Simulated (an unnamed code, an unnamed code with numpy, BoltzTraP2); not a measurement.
# YRhN2 (invented, alpha-NaFeO2 type): deformation potentials from strained cells, part 2 of 2

What does a small strain do to the gap and valleys of YRhN2 (invented, alpha-NaFeO2 type)? The cell was relaxed beforehand at this level; its volume lies 1.1 % under that of the starting entry.

unnamed code; DFT PBEsol, scalar-relativistic, plane waves, PAW.

So far, gap on the ground-state mesh (eV): step 2 (tighter thresholds) 1.25; step 4 (strained cell: uniform, +0.5 %) 1.24.

**7. Strained cell: along x, -0.5 %**

The same strain reversed: the difference of the two runs gives the linear term.

input.yaml reads:

```yaml
crystal:
  lattice:
    - [1.6551644222, 0.9604115329, 4.670583364]
    - [-1.6551644222, 0.9604115329, 4.670583364]
    - [0.0, -1.9208235165, 4.6705832713]
  atoms:
    - { symbol: "Y", position: [1.0, 0.0, 0.0] }
    - { symbol: Rh, position: [0.5, 0.5, 0.5] }
    - { symbol: "N", position: [0.2366227319, 0.2366227319, 0.2366227319] }
    - { symbol: "N", position: [0.7633772681, 0.7633772681, 0.7633772681] }
kpoints:
  mp_grid: { grid: [9, 9, 9] }
hamiltonian:
  xc: pbesol
scf:
  occupations: { method: gaussian, width: 0.01 }
  n_extra_bands: 7
output:
  forces: true
  stress: true
  eigenvalues: true
  eigenstates:
    kpoints:
      - [-0.204624078, -0.204624078, -0.476411685]
      - [-0.204624078, -0.476411685, -0.204624078]
      - [-0.476411685, -0.204624078, -0.204624078]
      - [-0.21554559, -0.237365486, -0.493097692]
      - [-0.21554559, -0.493097692, -0.237365486]
      - [-0.237365486, -0.21554559, -0.493097692]
      - [-0.493097692, -0.21554559, -0.237365486]
      - [-0.237365486, -0.493097692, -0.21554559]
      - [-0.493097692, -0.237365486, -0.21554559]
      - [-0.288998519, -0.37236402, 0.423761031]
      - [-0.288998519, 0.423761031, -0.37236402]
      - [-0.37236402, -0.288998519, 0.423761031]
      - [0.423761031, -0.288998519, -0.37236402]
      - [-0.37236402, 0.423761031, -0.288998519]
      - [0.423761031, -0.37236402, -0.288998519]
      - [-0.225012072, -0.225012072, -0.437457123]
      - [-0.225012072, -0.437457123, -0.225012072]
      - [-0.437457123, -0.225012072, -0.225012072]
  write_potential: true
  volumetric_format: npy
relax:
  adjacent_minimum: "off"
  f_tol: 0.002
  max_steps: 30
```

The run is started by

```console
> dft run input.yaml --threads 2 --pin off --max-ram 5120MiB --backend cpu --events-out ev --progress --plain --runs-dir out
```

Numbers of over 12 decimals in the logs are rounded to 6 here.

Output:

```text
[...]
Crystal: 4 atoms, lattice volume = 44.547 Å³
Basis set: ecut = 420 eV, 881 PW (Γ), FFT grids on a1−a2, a2, −a2+a3, exchange–correlation on 48×72×48 points (8 copies of the dense FFT grid, shifted against one another)
Bands: 26, of which v1, the nominal top of the filled ones, is band 19 counted from 1 (18 counted from 0)
Symmetry: 4 space group operations
[...]
--- Relaxed structure (2 steps of the walk, 2 accepted, 0 SCFs on fresh bases) ---
  F+E_penalty+E_count = -10894.07417176 eV   max|allowed force component| = 3.513e-4 eV/Å
  atoms:
    - { symbol: Y, position: [1.0, 5.551115123125783e-17, -5.551115123125783e-17] }
    - { symbol: Rh, position: [0.500000, 0.500000, 0.500000] }
    - { symbol: N, position: [0.236637, 0.236637, 0.236657] }
    - { symbol: N, position: [0.763363, 0.763363, 0.763343] }
[key lines of the parts left out:]
SCF converged after 6 iterations
Free energy (F): -10894.074172 eV
Fermi energy:    17.494515 eV
P = ⅓ Tr σ = 1.3281 GPa (13.281 kbar)
```

Wall time 10 s (2 threads of Intel Xeon Platinum 8375C at 2.90GHz (Ice Lake), shared host); peak memory 0.55 GiB; 20 s of CPU time.

No atom moved by 0.005 Å in the relaxation.

From the run's Fermi level; bands 1 to 19 are filled. Levels at the listed points:

| k1 | k2 | k3 | band 17 (eV) | band 18 (eV) | band 19 (eV) | band 20 (eV) | band 21 (eV) | band 22 (eV) |
| --- | --- | --- | --- | --- | --- | --- | --- | --- |
| -0.2046 | -0.2046 | -0.4764 | -1.723 | -1.506 | -0.7502 | 0.5385 | 0.7961 | 3.321 |
| -0.2046 | -0.4764 | -0.2046 | -1.732 | -1.502 | -0.7301 | 0.571 | 0.7856 | 3.346 |
| -0.4764 | -0.2046 | -0.2046 | -1.732 | -1.502 | -0.7301 | 0.571 | 0.7856 | 3.346 |
| -0.2155 | -0.2374 | -0.4931 | -1.78 | -1.502 | -0.7533 | 0.5505 | 0.7839 | 3.363 |
| -0.2155 | -0.4931 | -0.2374 | -1.788 | -1.496 | -0.7354 | 0.588 | 0.77 | 3.388 |
| -0.2374 | -0.2155 | -0.4931 | -1.78 | -1.502 | -0.7533 | 0.5505 | 0.7839 | 3.363 |
| -0.4931 | -0.2155 | -0.2374 | -1.788 | -1.496 | -0.7354 | 0.588 | 0.77 | 3.388 |
| -0.2374 | -0.4931 | -0.2155 | -1.785 | -1.5 | -0.7332 | 0.577 | 0.7773 | 3.388 |
| -0.4931 | -0.2374 | -0.2155 | -1.785 | -1.5 | -0.7332 | 0.577 | 0.7773 | 3.388 |
| -0.289 | -0.3724 | 0.4238 | -2.179 | -1.65 | -0.9058 | 0.5794 | 1.283 | 3.27 |
| -0.289 | 0.4238 | -0.3724 | -2.172 | -1.66 | -0.8895 | 0.6207 | 1.27 | 3.292 |
| -0.3724 | -0.289 | 0.4238 | -2.179 | -1.65 | -0.9058 | 0.5794 | 1.283 | 3.27 |
| 0.4238 | -0.289 | -0.3724 | -2.172 | -1.66 | -0.8895 | 0.6207 | 1.27 | 3.292 |
| -0.3724 | 0.4238 | -0.289 | -2.179 | -1.641 | -0.8993 | 0.5841 | 1.289 | 3.282 |
| 0.4238 | -0.3724 | -0.289 | -2.179 | -1.641 | -0.8993 | 0.5841 | 1.289 | 3.282 |
| -0.225 | -0.225 | -0.4375 | -1.909 | -1.499 | -0.6315 | 0.7101 | 0.7529 | 3.321 |
| -0.225 | -0.4375 | -0.225 | -1.913 | -1.498 | -0.6108 | 0.6938 | 0.7842 | 3.334 |
| -0.4375 | -0.225 | -0.225 | -1.913 | -1.498 | -0.6108 | 0.6938 | 0.7842 | 3.334 |

**8. Strained cell: along z, +0.5 %**

A stretch along z gives the potentials and stresses for that axis.

Edit input.yaml of step 7 so:

```diff
@@ -2,5 +2,5 @@
   lattice:
-    - [1.6551644222, 0.9604115329, 4.670583364]
-    - [-1.6551644222, 0.9604115329, 4.670583364]
-    - [0.0, -1.9208235165, 4.6705832713]
+    - [1.6634818314, 0.9604115329, 4.6939362808]
+    - [-1.6634818314, 0.9604115329, 4.6939362808]
+    - [0.0, -1.9208235165, 4.6939361877]
   atoms:
```

Output:

```text
[...]
Crystal: 4 atoms, lattice volume = 44.995 Å³
Basis set: ecut = 420 eV, 891 PW (Γ), FFT grids on a1−a2, a2, −a2+a3, exchange–correlation on 48×72×48 points (8 copies of the dense FFT grid, shifted against one another)
Bands: 26, of which v1, the nominal top of the filled ones, is band 19 counted from 1 (18 counted from 0)
Symmetry: 12 space group operations
[...]
--- Relaxed structure (2 steps of the walk, 2 accepted, 0 SCFs on fresh bases) ---
  F+E_penalty+E_count = -10894.07468238 eV   max|allowed force component| = 8.368e-4 eV/Å
  atoms:
    - { symbol: Y, position: [1.0, -5.551115123125783e-17, 0.0] }
    - { symbol: Rh, position: [0.500000, 0.500000, 0.5] }
    - { symbol: N, position: [0.236670, 0.236670, 0.236670] }
    - { symbol: N, position: [0.763330, 0.763330, 0.763330] }
[key lines of the parts left out:]
SCF converged after 6 iterations
Free energy (F): -10894.074682 eV
Fermi energy:    17.288988 eV
P = ⅓ Tr σ = -1.0918 GPa (-10.918 kbar)
```

The job ended after 5 s (2 threads; peak memory 0.47 GiB; 9.5 s of CPU time).

From the run's Fermi level; bands 1 to 19 are filled. Levels at the listed points:

| k1 | k2 | k3 | band 17 (eV) | band 18 (eV) | band 19 (eV) | band 20 (eV) | band 21 (eV) | band 22 (eV) |
| --- | --- | --- | --- | --- | --- | --- | --- | --- |
| -0.2046 | -0.2046 | -0.4764 | -1.73 | -1.486 | -0.7293 | 0.5343 | 0.7752 | 3.296 |
| -0.2046 | -0.4764 | -0.2046 | -1.73 | -1.486 | -0.7293 | 0.5343 | 0.7752 | 3.296 |
| -0.4764 | -0.2046 | -0.2046 | -1.73 | -1.486 | -0.7293 | 0.5343 | 0.7752 | 3.296 |
| -0.2155 | -0.2374 | -0.4931 | -1.784 | -1.482 | -0.7328 | 0.5458 | 0.7631 | 3.34 |
| -0.2155 | -0.4931 | -0.2374 | -1.784 | -1.482 | -0.7328 | 0.5458 | 0.7631 | 3.34 |
| -0.2374 | -0.2155 | -0.4931 | -1.784 | -1.482 | -0.7328 | 0.5458 | 0.7631 | 3.34 |
| -0.4931 | -0.2155 | -0.2374 | -1.784 | -1.482 | -0.7328 | 0.5458 | 0.7631 | 3.34 |
| -0.2374 | -0.4931 | -0.2155 | -1.784 | -1.482 | -0.7328 | 0.5458 | 0.7631 | 3.34 |
| -0.4931 | -0.2374 | -0.2155 | -1.784 | -1.482 | -0.7328 | 0.5458 | 0.7631 | 3.34 |
| -0.289 | -0.3724 | 0.4238 | -2.172 | -1.63 | -0.8878 | 0.5714 | 1.258 | 3.259 |
| -0.289 | 0.4238 | -0.3724 | -2.172 | -1.63 | -0.8878 | 0.5714 | 1.258 | 3.259 |
| -0.3724 | -0.289 | 0.4238 | -2.172 | -1.63 | -0.8878 | 0.5714 | 1.258 | 3.259 |
| 0.4238 | -0.289 | -0.3724 | -2.172 | -1.63 | -0.8878 | 0.5714 | 1.258 | 3.259 |
| -0.3724 | 0.4238 | -0.289 | -2.172 | -1.63 | -0.8878 | 0.5714 | 1.258 | 3.259 |
| 0.4238 | -0.3724 | -0.289 | -2.172 | -1.63 | -0.8878 | 0.5714 | 1.258 | 3.259 |
| -0.225 | -0.225 | -0.4375 | -1.909 | -1.481 | -0.6122 | 0.6892 | 0.7429 | 3.306 |
| -0.225 | -0.4375 | -0.225 | -1.909 | -1.481 | -0.6122 | 0.6892 | 0.7429 | 3.306 |
| -0.4375 | -0.225 | -0.225 | -1.909 | -1.481 | -0.6122 | 0.6892 | 0.7429 | 3.306 |

**9. Strained cell: along z, -0.5 %**

The same strain reversed: the difference of the two runs gives the linear term.

Edit input.yaml of step 8 so:

```diff
@@ -2,5 +2,5 @@
   lattice:
-    - [1.6634818314, 0.9604115329, 4.6939362808]
-    - [-1.6634818314, 0.9604115329, 4.6939362808]
-    - [0.0, -1.9208235165, 4.6939361877]
+    - [1.6634818314, 0.9604115329, 4.6472304472]
+    - [-1.6634818314, 0.9604115329, 4.6472304472]
+    - [0.0, -1.9208235165, 4.647230355]
   atoms:
```

Output:

```text
[...]
Crystal: 4 atoms, lattice volume = 44.547 Å³
Basis set: ecut = 420 eV, 879 PW (Γ), FFT grids on a1−a2, a2, −a2+a3, exchange–correlation on 48×72×48 points (8 copies of the dense FFT grid, shifted against one another)
Bands: 26, of which v1, the nominal top of the filled ones, is band 19 counted from 1 (18 counted from 0)
Symmetry: 12 space group operations
[...]
--- Relaxed structure (2 steps of the walk, 2 accepted, 0 SCFs on fresh bases) ---
  F+E_penalty+E_count = -10894.07464254 eV   max|allowed force component| = 8.933e-4 eV/Å
  atoms:
    - { symbol: Y, position: [1.0, -5.551115123125783e-17, 0.0] }
    - { symbol: Rh, position: [0.5, 0.5, 0.5] }
    - { symbol: N, position: [0.236575, 0.236575, 0.236575] }
    - { symbol: N, position: [0.763425, 0.763425, 0.763425] }
[key lines of the parts left out:]
SCF converged after 6 iterations
Free energy (F): -10894.074643 eV
Fermi energy:    17.488072 eV
P = ⅓ Tr σ = 1.1138 GPa (11.138 kbar)
```

The job ended after 5 s (2 threads; peak memory 0.47 GiB).

From the run's Fermi level; bands 1 to 19 are filled. Levels at the listed points:

| k1 | k2 | k3 | band 17 (eV) | band 18 (eV) | band 19 (eV) | band 20 (eV) | band 21 (eV) | band 22 (eV) |
| --- | --- | --- | --- | --- | --- | --- | --- | --- |
| -0.2046 | -0.2046 | -0.4764 | -1.692 | -1.522 | -0.7566 | 0.5498 | 0.7829 | 3.38 |
| -0.2046 | -0.4764 | -0.2046 | -1.692 | -1.522 | -0.7566 | 0.5498 | 0.7829 | 3.38 |
| -0.4764 | -0.2046 | -0.2046 | -1.692 | -1.522 | -0.7566 | 0.5498 | 0.7829 | 3.38 |
| -0.2155 | -0.2374 | -0.4931 | -1.749 | -1.517 | -0.7611 | 0.5622 | 0.7714 | 3.418 |
| -0.2155 | -0.4931 | -0.2374 | -1.749 | -1.517 | -0.7611 | 0.5622 | 0.7714 | 3.418 |
| -0.2374 | -0.2155 | -0.4931 | -1.749 | -1.517 | -0.7611 | 0.5622 | 0.7714 | 3.418 |
| -0.4931 | -0.2155 | -0.2374 | -1.749 | -1.517 | -0.7611 | 0.5622 | 0.7714 | 3.418 |
| -0.2374 | -0.4931 | -0.2155 | -1.749 | -1.517 | -0.7611 | 0.5622 | 0.7714 | 3.418 |
| -0.4931 | -0.2374 | -0.2155 | -1.749 | -1.517 | -0.7611 | 0.5622 | 0.7714 | 3.418 |
| -0.289 | -0.3724 | 0.4238 | -2.139 | -1.671 | -0.9211 | 0.5829 | 1.277 | 3.293 |
| -0.289 | 0.4238 | -0.3724 | -2.139 | -1.671 | -0.9211 | 0.5829 | 1.277 | 3.293 |
| -0.3724 | -0.289 | 0.4238 | -2.139 | -1.671 | -0.9211 | 0.5829 | 1.277 | 3.293 |
| 0.4238 | -0.289 | -0.3724 | -2.139 | -1.671 | -0.9211 | 0.5829 | 1.277 | 3.293 |
| -0.3724 | 0.4238 | -0.289 | -2.139 | -1.671 | -0.9211 | 0.5829 | 1.277 | 3.293 |
| 0.4238 | -0.3724 | -0.289 | -2.139 | -1.671 | -0.9211 | 0.5829 | 1.277 | 3.293 |
| -0.225 | -0.225 | -0.4375 | -1.877 | -1.514 | -0.634 | 0.6989 | 0.7698 | 3.355 |
| -0.225 | -0.4375 | -0.225 | -1.877 | -1.514 | -0.634 | 0.6989 | 0.7698 | 3.355 |
| -0.4375 | -0.225 | -0.225 | -1.877 | -1.514 | -0.634 | 0.6989 | 0.7698 | 3.355 |

**10. Deformation potentials**

Levels of different cells share no zero. Differences between bands need none; single edges are taken against a deep semicore band.

This step: DFT PBEsol, scalar-relativistic, plane waves, PAW (unnamed code with numpy post-processing).

Numbers from this step:

```
modulus for uniform scaling (Voigt)     : 248.1 GPa
conduction volume potential             : -5.208 eV, from the deepest semicore band
valence volume potential                : -2.096 eV, from the deepest semicore band
longitudinal constants                  : 487.3, 487.3, 350.3 GPa, along x, y and z of the run's Cartesian frame, ions relaxed
effective acoustic potentials           : 5.52, 2.45 eV, electrons and holes, as the scattering model takes them: the volume part, with a shear part where a uniaxial potential or b and d were obtained; below cubic symmetry the r.m.s. over the strain directions that were run, each counted once
bulk modulus                            : 243.3 GPa
volume deformation potential of the gap : -3.112 eV, dE_gap/dlnV
pressure coefficient of the gap         : 13.2 meV/GPa
```

Central differences at +-0.005; hydro per unit volume strain; mean over a degenerate set; potential at the nuclei: smooth potential under a Gaussian of 0.2 Å, mean over atoms; neither reference gives absolute potentials. Deformation, by row:

| strain | band | point | kx (Å⁻¹) | ky (Å⁻¹) | kz (Å⁻¹) | dE/d(strain), from the electrostatic potential at the nuclei (eV) | the same from the deepest semicore band (eV) | lowest branch less the mean (eV) | highest branch less the mean (eV) |
| --- | --- | --- | --- | --- | --- | --- | --- | --- | --- |
| hydro | conduction | (0.2,0.2,0.48) | 0 | 0.593 | -0.397 | - | -5.208 | - | - |
| hydro | conduction | (0.22,0.24,0.49) | 0.041 | 0.581 | -0.424 | - | -5.207 | - | - |
| hydro | conduction | (0.29,0.37,0.58) | 0.157 | 0.535 | -0.555 | - | -4.877 | - | - |
| hydro | valence | (0.22,0.22,0.44) | 0 | 0.463 | -0.398 | - | -2.096 | - | - |
| xx | conduction | (0.2,0.2,0.48) | 0 | 0.593 | -0.397 | - | -1.075 | - | - |
| xx | conduction | (0.2,0.2,0.48) | 0.513 | -0.296 | -0.397 | - | -7.806 | - | - |
| xx | conduction | (0.22,0.24,0.49) | 0.041 | 0.581 | -0.424 | - | -1.101 | - | - |
| xx | conduction | (0.22,0.24,0.49) | 0.524 | -0.255 | -0.424 | - | -8.76 | - | - |
| xx | conduction | (0.22,0.24,0.49) | 0.483 | -0.326 | -0.424 | - | -6.695 | - | - |
| xx | conduction | (0.29,0.37,0.58) | 0.157 | 0.535 | -0.555 | - | -2.271 | - | - |
| xx | conduction | (0.29,0.37,0.58) | 0.542 | -0.131 | -0.555 | - | -10.38 | - | - |
| xx | conduction | (0.29,0.37,0.58) | 0.385 | -0.404 | -0.555 | - | -3.242 | - | - |
| xx | valence | (0.22,0.22,0.44) | 0 | 0.463 | -0.398 | - | -0.055 | - | - |
| xx | valence | (0.22,0.22,0.44) | 0.401 | -0.232 | -0.398 | - | -4.153 | - | - |
| zz | conduction | (0.2,0.2,0.48) | 0 | 0.593 | -0.397 | - | -4.453 | - | - |
| zz | conduction | (0.22,0.24,0.49) | 0.041 | 0.581 | -0.424 | - | -4.543 | - | - |
| zz | conduction | (0.29,0.37,0.58) | 0.157 | 0.535 | -0.555 | - | -4.053 | - | - |
| zz | valence | (0.22,0.22,0.44) | 0 | 0.463 | -0.398 | - | -0.726 | - | - |

One per cent more volume, by uniform scaling, moves the gap of 1.17 eV by -31 meV.

**11. Summary of results**

| Quantity | Value |
| --- | --- |
| modulus for uniform scaling (Voigt) | 248.1 GPa |
| conduction volume potential | -5.208 eV, from the deepest semicore band |
| valence volume potential | -2.096 eV, from the deepest semicore band |
| longitudinal constants | 487.3, 487.3, 350.3 GPa, along x, y and z of the run's Cartesian frame, ions relaxed |
| effective acoustic potentials | 5.52, 2.45 eV, electrons and holes, as the scattering model takes them: the volume part, with a shear part where a uniaxial potential or b and d were obtained; below cubic symmetry the r.m.s. over the strain directions that were run, each counted once |
| bulk modulus | 243.3 GPa |
| volume deformation potential of the gap | -3.112 eV, dE_gap/dlnV |
| pressure coefficient of the gap | 13.2 meV/GPa |

In words: The gap changes by -3.11 eV per unit of uniform volume strain, and by 13 meV per GPa of hydrostatic pressure. Uniform shrinking of the cell opens the gap. Differences between bands need no reference. Shifts of a single edge depend on the reference, and the one used here is not absolute. Spin–orbit coupling is left out, which can shift and split bands of the heavier elements. The structure was built on a prototype and is not known to exist; its stability against other structures was not tested. Heavy hole masses rest on level differences of a few meV, which the changing plane-wave count disturbs at this cutoff; they can be off by a quarter.

[Launcher and loader lines and one remark on files are left out of these logs.]

[Logs are printed without paths, hosts, clocks, repeated set-up lines and the standing remarks that a program may print on its own settings, such as how far it seeks lower states.]

[Hosts, paths, dates, database ids (printed as entryN), source tags and the programs' standing remarks are cut or masked in the printed files.]
